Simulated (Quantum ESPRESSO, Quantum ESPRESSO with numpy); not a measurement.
# Mg2SO (invented, alpha-NaFeO2 type): polar coupling, polarons and model mobilities, part 2 of 2

Wanted: Fröhlich constants, polaron energies and a first estimate of mobilities in Mg2SO (invented, alpha-NaFeO2 type). The cell was relaxed beforehand at this level; its volume lies 6.1 % over that of the starting entry.

Quantum ESPRESSO 7.5; DFT PBE, scalar-relativistic, plane waves, GBRV ultrasoft pseudopotentials.

So far. Step 5 (Linear response at Γ): The three lowest modes stand at up to 8 cm⁻¹ in size, where pure translations would give zero. Step 6 (dynmat.x): The highest mode in this list at Γ, 423.0 cm⁻¹, is mostly motion of Mg (100 % of the kinetic energy). The infrared spectrum is led by the line at 273 cm⁻¹ (A_2u L_2' I), followed by 265 (E_u L_3' I) and 166 (E_u L_3' I).

## Step 8: Zone-centre modes with the field of longitudinal waves

The input, dynmat.in:

```
&input
   fildyn = 'g.dyn'
   asr = 'simple'
   fileig = 'dynmat.eig'
   q(1) = 0.0
   q(2) = 0.0
   q(3) = 1.0
/
```

On the command line:

```bash
$ dynmat.x -in dynmat.in > dynmat.out
```

Log:

```text
[banner, memory and clock lines left out]
Program DYNMAT v.7.5

     Reading Dynamical Matrix from file g.dyn
     ...Force constants read
     ...epsilon and Z* read

     Polarizability (A^3 units)
     multiply by 0.446432 for Clausius-Mossotti correction
        16.354919    0.000000   -0.000000
         0.000000   16.354919   -0.000000
        -0.000000   -0.000000   15.586334

     IR activities are in (D/A)^2/amu units

# mode   [cm-1]    [THz]      IR
    1     -0.00   -0.0000    0.0000
    2      0.00    0.0000    0.0000
    3      0.00    0.0000    0.0000
[...]
freq (    8) =       7.942342 [THz] =     264.928001 [cm-1]
[...]
freq (    9) =       7.942342 [THz] =     264.928001 [cm-1]
[...]
freq (   10) =      11.500387 [THz] =     383.611613 [cm-1]
[...]
freq (   11) =      12.679736 [THz] =     422.950457 [cm-1]
[...]
freq (   12) =      15.403392 [THz] =     513.801865 [cm-1]
[...]
( -0.000000   0.000000    -0.000000   0.000000     0.398634   0.000000   )
 (  0.000000   0.000000     0.000000   0.000000     0.398634   0.000000   )
 **************************************************************************
```

Elapsed: 0.46 s, on 1 thread of Arm Neoverse V1, shared host; peak memory 0.14 GiB.

## Step 9: Polaron and mobility models

The masses and dielectric data now enter closed formulas: Feynman's polaron for polar coupling, and, with the potentials and the stiffness, relaxation times for acoustic, polar and impurity scattering.

This step: DFT PBE, scalar-relativistic, plane waves, GBRV ultrasoft pseudopotentials (Quantum ESPRESSO with numpy post-processing).

This step gave:

- electron hydrogenic level: 8.39 meV, effective-mass donor or acceptor, conductivity mass and static constant
- electron bohr radius: 41.4 Å
- hole hydrogenic level: 33.5 meV, effective-mass donor or acceptor, conductivity mass and static constant
- hole bohr radius: 10.4 Å
- Wannier exciton binding: 130, 6.71 meV, with eps_inf and with eps_static

Parabolic valleys; elastic rates added, polar scattering with in-scattering (Rode's ladder). Electrons at 300 K, model:

```tsv
n = N_ionised (cm^-3)	mobility (cm²/Vs)	|S| (uV/K)	conductivity (S/cm)	power factor (uW/cm K²)
1.00e15	244	866	0.039	0.0293
1.00e16	242	668	0.388	0.173
1.00e17	234	471	3.74	0.832
1.00e18	198	279	31.8	2.48
1.00e19	130	117	208	2.85
1.00e20	165	33	2640	2.92
```

Isotropic Froehlich model, one effective LO mode; binding, v, w, mass and radius near 0 K, while the mobility takes v and w at 300 K. Polarons, by row:

```tsv
carrier	Froehlich alpha	alpha hw (meV)	Feynman binding energy (meV)	v	w	model mass v²/w² (band masses)	radius (Å)	Hellwarth mobility at 300 K (cm²/Vs)
electron	1.29	76.2	77.8	3.1	2.78	1.24	34.4	99.4
hole	3.44	203	215	3.48	2.42	2.07	7.48	5.32
```

300 K, model. Mobility, electron, mobility against carriers:

```tsv
carriers (cm^-3)	mobility, electron, mobility (cm²/Vs)
1.0e15	244
1.0e16	242
1.0e17	234
1.0e18	198
1.0e19	130
1.0e20	165
```

Models at n = N_ionised = 1e16 cm^-3; no intervalley or optical deformation scattering. Electron mobility against temperature; values in cm²/Vs:

```tsv
temperature (K)	Hellwarth polaron	acoustic	polar optical	impurity	total
100	4140	5.4e5	31800	48800	16000
150	597	3.0e5	3150	78300	2860
200	238	1.9e5	920	1.1e5	893
300	99.4	1.0e5	244	1.8e5	242
400	65.1	67900	122	2.6e5	121
500	50.6	48600	80.7	3.5e5	80.4
700	37.6	29400	51.6	5.3e5	51.5
```

Models at n = N_ionised = 1e16 cm^-3; no intervalley or optical deformation scattering. Hole mobility, Hellwarth polaron against temperature:

```tsv
temperature (K)	hole mobility, Hellwarth polaron (cm²/Vs)
100	224
150	32.1
200	12.7
300	5.32
400	3.57
500	2.86
700	2.25
```

Formulas: α = (e²/4πε₀ħ)(1/ε∞ − 1/ε₀)√(m/2ħω) with the density-of-states mass of one valley; Feynman's variational v and w at temperature (Ōsaka), with Hellwarth's mobility on the conductivity mass; acoustic rate ∝ D² kT g(E)/C; Brooks–Herring impurities; elastic rates added at each energy, and the polar term solved with its in-scattering on Rode's ladder of energies E ± ħω; hydrogenic level 13.6 eV · m/ε₀² on the conductivity mass.

The models took:

| Item | Value |
| --- | --- |
| masses from | DFT PBE, scalar-relativistic, plane waves, GBRV ultrasoft pseudopotentials  |
| coupling from | DFT PBE, scalar-relativistic, plane waves, GBRV ultrasoft pseudopotentials  |
| ε∞ | 4.72  |
| ε static | 20.75  |
| LO energy | 59.08 meV, effective (Hellwarth-Biaggio B) |
| longitudinal modulus | 178.6 GPa |
| potential reference | deepest semicore band  |
| electron DOS mass | 0.27 m_e, one valley and band |
| electron conductivity mass | 0.266 m_e |
| electron valleys or bands | 1  |
| electron deformation potential | 1.68 eV (0.5 at least) |
| hole DOS mass | 1.92 m_e, one valley and band |
| hole conductivity mass | 1.06 m_e |
| hole valleys or bands | 2  |

## Step 10: What came out

```yaml
electron_polaron: α = 1.29, binding 77.8 meV, Hellwarth mobility (polar modes) 99.4 cm²/Vs at 300 K
hole_polaron: α = 3.44, binding 215 meV, Hellwarth mobility (polar modes) 5.32 cm²/Vs at 300 K
electron_mobility_model_300_k_1e17_cm_minus3: 234 cm²/Vs
electron_hydrogenic_level: 8.39 meV, effective-mass donor or acceptor, conductivity mass and static constant
electron_bohr_radius: 41.4 Å
hole_hydrogenic_level: 33.5 meV, effective-mass donor or acceptor, conductivity mass and static constant
hole_bohr_radius: 10.4 Å
wannier_exciton_binding: 130, 6.71 meV, with eps_inf and with eps_static
```

What this shows: Both carriers couple with intermediate strength, and form large polarons of raised mass. No relaxation-time mobility is given for the hole: its polar coupling is too strong for a scattering picture. The continuum model cannot tell whether a carrier traps itself on a few atoms, as holes do in many halides and oxides. Two models stand side by side: the polaron model dresses the carrier and counts polar modes alone, while the relaxation-time model keeps the bare mass and adds acoustic and impurity scattering, so their mobilities need not agree. Hellwarth's formula also reads low where kT is well under the phonon energy, by about 3kT/2ħω. For electrons at 300 K and 1e16 cm⁻³ the polar optical scattering limits the model's mobility. These are closed-form models on parabolic, isotropic bands, good for trends. They leave out intervalley, optical deformation and piezoelectric scattering, so where polar coupling is weak the mobilities can be several times too high, for holes up to ten times. Semilocal functionals usually give gaps that are too small, and light masses that are too light along with them. The structure was built on a prototype and is not known to exist; its stability against other structures was not tested. Below cubic symmetry pressure strains the axes unequally, so the pressure coefficient is built from the potentials along the axes and differs from −a/B.

[Launcher and loader lines and one remark on files are left out of these logs.]

[Logs are printed without paths, hosts, clocks, repeated set-up lines and the standing remarks that a program may print on its own settings, such as how far it seeks lower states.]

[Hosts, paths, dates, database ids (printed as entryN), source tags and the programs' standing remarks are cut or masked in the printed files.]
